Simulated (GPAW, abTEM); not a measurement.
# WS2 monolayer, Te on a S site: the scripts behind a bonding study

Short scripts, each with its output. The sheet lies in the middle of a cell with vacuum above and below.

### 1. Build the all-electron density and subtract free atoms

```text
cell
1.0
     9.540000000    0.000000000    0.000000000
     0.000000000   11.015843136    0.000000000
     0.000000000    0.000000000   12.340000000
W S Te
12 23 1
Direct
0.999911294 0.000652926 0.498084821
0.166092852 0.250389892 0.497721741
0.999862773 0.500902468 0.497489901
0.166410294 0.750966140 0.499075725
0.332684330 0.001444692 0.497908854
0.499914884 0.250098972 0.498978015
0.330437432 0.499360623 0.501713149
0.499883834 0.754126216 0.502027027
0.667031709 0.001442766 0.497920502
0.833700296 0.250361275 0.497534174
0.669238746 0.499349646 0.501648212
0.833389017 0.750918964 0.499248143
0.165913920 0.083739356 0.625492822
0.166063560 0.083148882 0.370306919
0.999761661 0.333410621 0.625078641
0.000052144 0.333373980 0.369793334
0.163103676 0.583741337 0.626693695
0.167837890 0.583531969 0.371455360
0.999963623 0.834018208 0.626225567
0.999785601 0.832782804 0.371075367
0.499838027 0.082836469 0.625680626
0.499932165 0.083853389 0.370418312
0.331674040 0.329890819 0.626861846
0.333726496 0.333915210 0.371725918
0.499726913 0.583845740 0.378683459
0.330686062 0.836828189 0.627177083
0.333742812 0.832918096 0.371807200
0.833646956 0.083812620 0.625531577
0.833708722 0.083122660 0.370157360
0.668349378 0.329809497 0.626676437
0.665942161 0.334120047 0.371570911
0.836644667 0.583530835 0.626789792
0.831808347 0.583623889 0.371537569
0.669220358 0.836702959 0.627189254
0.666042288 0.833014884 0.371908207
0.499828003 0.583586614 0.663190878
```

```python
import numpy as np
from ase.io import read
from ase.units import Bohr
from gpaw import GPAW, PW, FermiDirac
from gpaw.calculator import GPAW as OldGPAW
from gpaw.mpi import serial_comm, world
from scipy.special import erfc
from scipy.spatial import cKDTree

atoms = read("cell.vasp")
atoms.calc = GPAW(mode=PW(500), xc="PBE", kpts={"size": (2, 1, 1), "gamma": True},
                 occupations=FermiDirac(0.05), maxiter=160, symmetry={"tolerance": 1e-5}, txt="scf.txt")
atoms.get_potential_energy()
rho = atoms.calc.get_all_electron_density(gridrefinement=2)
moments = atoms.get_magnetic_moments() if atoms.calc.get_number_of_spins() == 2 else np.zeros(len(atoms))
total = atoms.get_magnetic_moment() if moments.any() else 0.0
if world.rank == 0:
    free = OldGPAW(mode=PW(500), xc="PBE", txt=None, communicator=serial_comm)
    neutral = atoms.copy()
    neutral.set_initial_magnetic_moments(None)
    free.initialize(neutral)
    free.set_positions(neutral)
    drho = rho - free.get_all_electron_density(gridrefinement=2)
    # GPAW starts from confined atoms: exchange their smooth part for that of the datasets' free atoms
    h = np.stack(np.meshgrid(*[np.fft.fftfreq(n, 1 / n) for n in drho.shape], indexing="ij"), -1)
    gabs = np.linalg.norm(h @ atoms.cell.reciprocal(), axis=-1)
    tails = np.fft.fftn(free.get_pseudo_density(gridrefinement=2))
    g, form, v0 = np.linspace(0, gabs.max(), 1500), {}, 0
    for e in set(atoms.symbols):
        idx = atoms.symbols.search(e)
        d = free.setups[idx[0]].data
        r, w = d.rgd.r_g * Bohr, d.rgd.r_g**2 * d.rgd.dr_g
        j0 = np.sinc(2 * g[:, None] * r)
        smooth = sum(f * p**2 for f, p in zip(d.f_j, d.phit_jg)) + np.sqrt(4 * np.pi) * d.nct_g
        full = sum(f * p**2 for f, p in zip(d.f_j, d.phi_jg)) + np.sqrt(4 * np.pi) * d.nc_g
        phase = sum(np.exp(-2j * np.pi * h @ s) for s in atoms.get_scaled_positions()[idx])
        tails -= np.interp(gabs, g, j0 @ (smooth * w)) * phase * drho.size / atoms.get_volume()
        form[e] = j0 @ (full * w)
        v0 += 2 * np.pi / 3 * 14.3996 * (full * w * r**2).sum() * len(idx)  # V A^3
    tails *= 0.5 * erfc((gabs - 1.8) / 0.25)  # the tails differ at long wavelengths alone
    drho += np.fft.ifftn(tails).real  # crystal minus superposed spherical free atoms
    np.save("drho.npy", drho)
    dv = atoms.get_volume() / drho.size
    print("grid", drho.shape, " electrons %.3f" % (rho.sum() * dv), " moved by bonding %.3f e" % (abs(drho).sum() * dv / 2))
    pts = np.indices(drho.shape).reshape(3, -1).T / drho.shape @ atoms.cell
    shifts = (np.indices((3, 3, 3)).reshape(3, -1).T - 1) @ atoms.cell
    images = (atoms.positions[None] + shifts[:, None]).reshape(-1, 3)
    dist, idx = cKDTree(images).query(pts, k=4)
    out = drho.ravel()[dist[:, 0] > 0.5]
    print("deformation density beyond 0.5 A of the nuclei: max %.3f, min %.3f e/A^3" % (out.max(), out.min()))
    tie = dist < dist[:, :1] + 1e-4
    q = -np.bincount((idx % len(atoms))[tie], (drho.ravel()[:, None] / tie.sum(1, keepdims=True) * tie)[tie], len(atoms)) * dv
    print("atom        x       y       z   Voronoi charge  moment")
    for a, s, c, m in zip(atoms, atoms.get_scaled_positions(), q, moments):
        print("%-2s%-3d %7.4f %7.4f %7.4f %10.3f %10.2f" % (a.symbol, a.index + 1, *s, c, m))
    np.savez("free.npz", g=g, **form)
    print("mean inner potential of superposed free atoms %.3f V" % (v0 / atoms.get_volume()))
    print("total magnetic moment %.3f muB" % total)
```

```console
$ OMP_NUM_THREADS=1 mpirun -n 4 gpaw python run.py > gpaw.log
```

```text
grid (100, 120, 128)  electrons 1308.000  moved by bonding 8.040 e
deformation density beyond 0.5 A of the nuclei: max 0.151, min -0.112 e/A^3
atom        x       y       z   Voronoi charge  moment
W 1    0.9999  0.0007  0.4981      0.194       0.00
W 2    0.1661  0.2504  0.4977      0.192       0.00
W 3    0.9999  0.5009  0.4975      0.194       0.00
W 4    0.1664  0.7510  0.4991      0.193       0.00
W 5    0.3327  0.0014  0.4979      0.195       0.00
W 6    0.4999  0.2501  0.4990      0.195       0.00
W 7    0.3304  0.4994  0.5017      0.153       0.00
W 8    0.4999  0.7541  0.5020      0.154       0.00
W 9    0.6670  0.0014  0.4979      0.193       0.00
W 10   0.8337  0.2504  0.4975      0.195       0.00
W 11   0.6692  0.4993  0.5016      0.150       0.00
W 12   0.8334  0.7509  0.4992      0.195       0.00
S 13   0.1659  0.0837  0.6255     -0.095       0.00
S 14   0.1661  0.0831  0.3703     -0.095       0.00
S 15   0.9998  0.3334  0.6251     -0.100       0.00
S 16   0.0001  0.3334  0.3698     -0.100       0.00
S 17   0.1631  0.5837  0.6267     -0.100       0.00
S 18   0.1678  0.5835  0.3715     -0.096       0.00
S 19   1.0000  0.8340  0.6262     -0.101       0.00
S 20   0.9998  0.8328  0.3711     -0.098       0.00
S 21   0.4998  0.0828  0.6257     -0.101       0.00
S 22   0.4999  0.0839  0.3704     -0.098       0.00
S 23   0.3317  0.3299  0.6269     -0.100       0.00
S 24   0.3337  0.3339  0.3717     -0.098       0.00
S 25   0.4997  0.5838  0.3787     -0.102       0.00
S 26   0.3307  0.8368  0.6272     -0.104       0.00
S 27   0.3337  0.8329  0.3718     -0.099       0.00
S 28   0.8336  0.0838  0.6255     -0.099       0.00
S 29   0.8337  0.0831  0.3702     -0.099       0.00
S 30   0.6683  0.3298  0.6267     -0.103       0.00
S 31   0.6659  0.3341  0.3716     -0.095       0.00
S 32   0.8366  0.5835  0.6268     -0.104       0.00
S 33   0.8318  0.5836  0.3715     -0.099       0.00
S 34   0.6692  0.8367  0.6272     -0.101       0.00
S 35   0.6660  0.8330  0.3719     -0.095       0.00
Te36   0.4998  0.5836  0.6632      0.077       0.00
mean inner potential of superposed free atoms 10.267 V
total magnetic moment 0.000 muB
```

Time: 8.5 min on 4 cores of Arm Neoverse N1 (shared host), peak memory 2.5 GiB.

### 2. Image through focus

```python
import abtem
import numpy as np
from ase.build import make_supercell
from ase.io import read

abtem.config.set({"dask.lazy": False, "fft": "fftw", "diagnostics.progress_bar": False})
M = [[1, 0, 0], [0, 1, 0], [0, 0, 1]]  # rows: x, y and beam direction in the primitive cell's axes
unit = make_supercell(read("cell.vasp"), M)
unit.set_cell(list(unit.cell.lengths()) + [90, 90, 90], scale_atoms=True)
unit.positions[:, 2] += 0.2558  # keeps atomic planes off the slice boundaries
unit.wrap()
slab = unit * (1, 1, 1)
print(slab.get_chemical_formula(), "| box %.2f x %.2f x %.2f A" % tuple(slab.cell.lengths()))

# change of the potential by bonding, from the DFT deformation density (Poisson's equation term by term)
drho = np.load("drho.npy")
prim = read("cell.vasp")
h = np.stack(np.meshgrid(*[np.fft.fftfreq(n, 1 / n) for n in drho.shape], indexing="ij"), -1).reshape(-1, 3).astype(int)
g2 = ((h @ prim.cell.reciprocal()) ** 2).sum(1)
keep = (g2 > 0) & (g2 < 2.5**2)
shape = (120, 138, 72)
vg = np.zeros(shape, complex)
hm = h[keep] @ np.array(M).T
move = np.exp(-2j * np.pi * hm[:, 2] * (0.2558 / unit.cell[2, 2] - 0.5 / shape[2]))  # the same shift, sampled at mid-points
vg[tuple(hm.T % np.array(shape)[:, None])] = -14.3996 / np.pi * (np.fft.fftn(drho).ravel() / drho.size)[keep] / g2[keep] * move
dV = np.fft.ifftn(vg).real * vg.size
dV -= dV[:, :, 0].mean()  # zero in the vacuum
dV = dV.reshape(120, 138, 12, 6).mean(3) * unit.cell[2, 2] / 12  # V A, projected in each slice
dV = np.tile(dV.transpose(2, 0, 1), (1, 1, 1))


def build(atoms):
    p = abtem.Potential(atoms, gpts=(120, 138), slice_thickness=[slab.cell[2, 2] / 12] * 12,
                        parametrization="lobato", projection="finite", exit_planes=6).build()
    p.array[:] += BONDING * dV
    return p


def potentials():
    yield build(slab)  # atoms at rest


for label, BONDING in (("IAM", 0.0), ("DFT", 1.0)):
    print("=====", label)
    potential = build(slab)
    print("grid", potential.gpts, "slices", potential.num_slices)
    thickness = potential.exit_thicknesses
    columns = [  # name, x, y (A)
        ("TeS", 4.768, 6.430),
        ("W_1st", 3.152, 5.501),
        ("S2_2nd", 1.579, 6.429),
        ("W_3rd", 4.769, 2.755),
        ("W_far", 9.539, 0.007),
        ("S2_far", 7.953, 0.919),
        ("void", 0.000, 7.436),
    ]
    waves = [abtem.PlaneWave(energy=60000).multislice(p) for p in potentials()]
    stack = []
    for defocus in [-200, -130, -40.0, 130, 200]:
        ctf = abtem.CTF(energy=60000, Cs=-80000, defocus=defocus, focal_spread=20, semiangle_cutoff=35)
        ims = [w.apply_ctf(ctf).intensity() for w in waves]
        im = sum(ims[1:], ims[0]) / len(ims)
        a = im.array.reshape(len(thickness), 1, -1, 1, im.array.shape[-1] // 1).mean(axis=(1, 3))
        a = a / im.array[0].mean()
        stack.append(a)
        print("defocus %.0f A: intensity at the columns, vacuum = 1" % defocus)
        print("  t (A)     min     max" + "".join("%10s" % c[0][:9] for c in columns))
        for t, b in list(zip(thickness, a))[1:]:
            at = [b[round(x / im.sampling[0]) % b.shape[0], round(y / im.sampling[1]) % b.shape[1]] for _, x, y in columns]
            print("%7.1f %7.3f %7.3f" % (t, b.min(), b.max()) + "".join("%10.3f" % v for v in at))
    print("Scherzer defocus %.0f A, point resolution %.2f A" % (ctf.scherzer_defocus, ctf.point_resolution))
    np.save(label + "_hrtem.npy", np.array(stack))
```

```console
$ python run.py
```

```text
S23TeW12 | box 9.54 x 11.02 x 12.34 A
===== IAM
grid (120, 138) slices 12
defocus -200 A: intensity at the columns, vacuum = 1
  t (A)     min     max       TeS     W_1st    S2_2nd     W_3rd     W_far    S2_far      void
    6.2   0.856   1.056     0.856     0.966     0.867     0.967     0.962     0.870     1.048
   12.3   0.725   1.162     0.786     0.796     0.738     0.828     0.785     0.725     1.044
defocus -130 A: intensity at the columns, vacuum = 1
  t (A)     min     max       TeS     W_1st    S2_2nd     W_3rd     W_far    S2_far      void
    6.2   0.821   1.086     1.062     0.904     1.059     0.906     0.906     1.055     0.825
   12.3   0.489   1.246     0.885     0.867     0.890     0.943     0.948     0.884     0.556
defocus -40 A: intensity at the columns, vacuum = 1
  t (A)     min     max       TeS     W_1st    S2_2nd     W_3rd     W_far    S2_far      void
    6.2   0.939   1.104     1.104     1.004     1.101     1.011     1.014     1.100     0.944
   12.3   0.828   1.308     1.308     1.145     1.241     1.152     1.168     1.246     0.848
defocus 130 A: intensity at the columns, vacuum = 1
  t (A)     min     max       TeS     W_1st    S2_2nd     W_3rd     W_far    S2_far      void
    6.2   0.953   1.130     1.046     1.076     1.034     1.074     1.075     1.032     1.128
   12.3   0.788   1.414     1.085     1.205     1.178     1.234     1.277     1.165     1.405
defocus 200 A: intensity at the columns, vacuum = 1
  t (A)     min     max       TeS     W_1st    S2_2nd     W_3rd     W_far    S2_far      void
    6.2   0.769   1.119     1.037     0.871     1.036     0.872     0.873     1.034     0.774
   12.3   0.346   1.352     0.765     0.780     0.817     0.833     0.795     0.778     0.354
Scherzer defocus -76 A, point resolution 1.11 A
===== DFT
grid (120, 138) slices 12
defocus -200 A: intensity at the columns, vacuum = 1
  t (A)     min     max       TeS     W_1st    S2_2nd     W_3rd     W_far    S2_far      void
    6.2   0.859   1.054     0.859     0.964     0.870     0.966     0.960     0.873     1.045
   12.3   0.729   1.159     0.792     0.794     0.741     0.827     0.784     0.729     1.039
defocus -130 A: intensity at the columns, vacuum = 1
  t (A)     min     max       TeS     W_1st    S2_2nd     W_3rd     W_far    S2_far      void
    6.2   0.823   1.083     1.058     0.906     1.055     0.908     0.908     1.051     0.827
   12.3   0.490   1.247     0.881     0.872     0.883     0.947     0.953     0.877     0.557
defocus -40 A: intensity at the columns, vacuum = 1
  t (A)     min     max       TeS     W_1st    S2_2nd     W_3rd     W_far    S2_far      void
    6.2   0.940   1.101     1.101     1.005     1.098     1.013     1.015     1.097     0.946
   12.3   0.831   1.302     1.302     1.149     1.232     1.157     1.172     1.237     0.853
defocus 130 A: intensity at the columns, vacuum = 1
  t (A)     min     max       TeS     W_1st    S2_2nd     W_3rd     W_far    S2_far      void
    6.2   0.953   1.129     1.047     1.076     1.034     1.074     1.074     1.032     1.127
   12.3   0.788   1.411     1.081     1.205     1.179     1.235     1.278     1.165     1.402
defocus 200 A: intensity at the columns, vacuum = 1
  t (A)     min     max       TeS     W_1st    S2_2nd     W_3rd     W_far    S2_far      void
    6.2   0.772   1.117     1.030     0.873     1.030     0.874     0.875     1.027     0.777
   12.3   0.349   1.352     0.752     0.784     0.807     0.839     0.800     0.767     0.357
Scherzer defocus -76 A, point resolution 1.11 A
```

Time: 11 s on 1 core of Arm Neoverse N1 (shared host), peak memory 0.4 GiB.

[Outputs are excerpts: Python notices, other lines and further rows are left out; steps that failed or that the build refused (PBEsol, TPSS) are not shown.]

[Logs are printed without paths, hosts, clocks, repeated set-up lines and the standing remarks that a program may print on its own settings, such as how far it seeks lower states.]
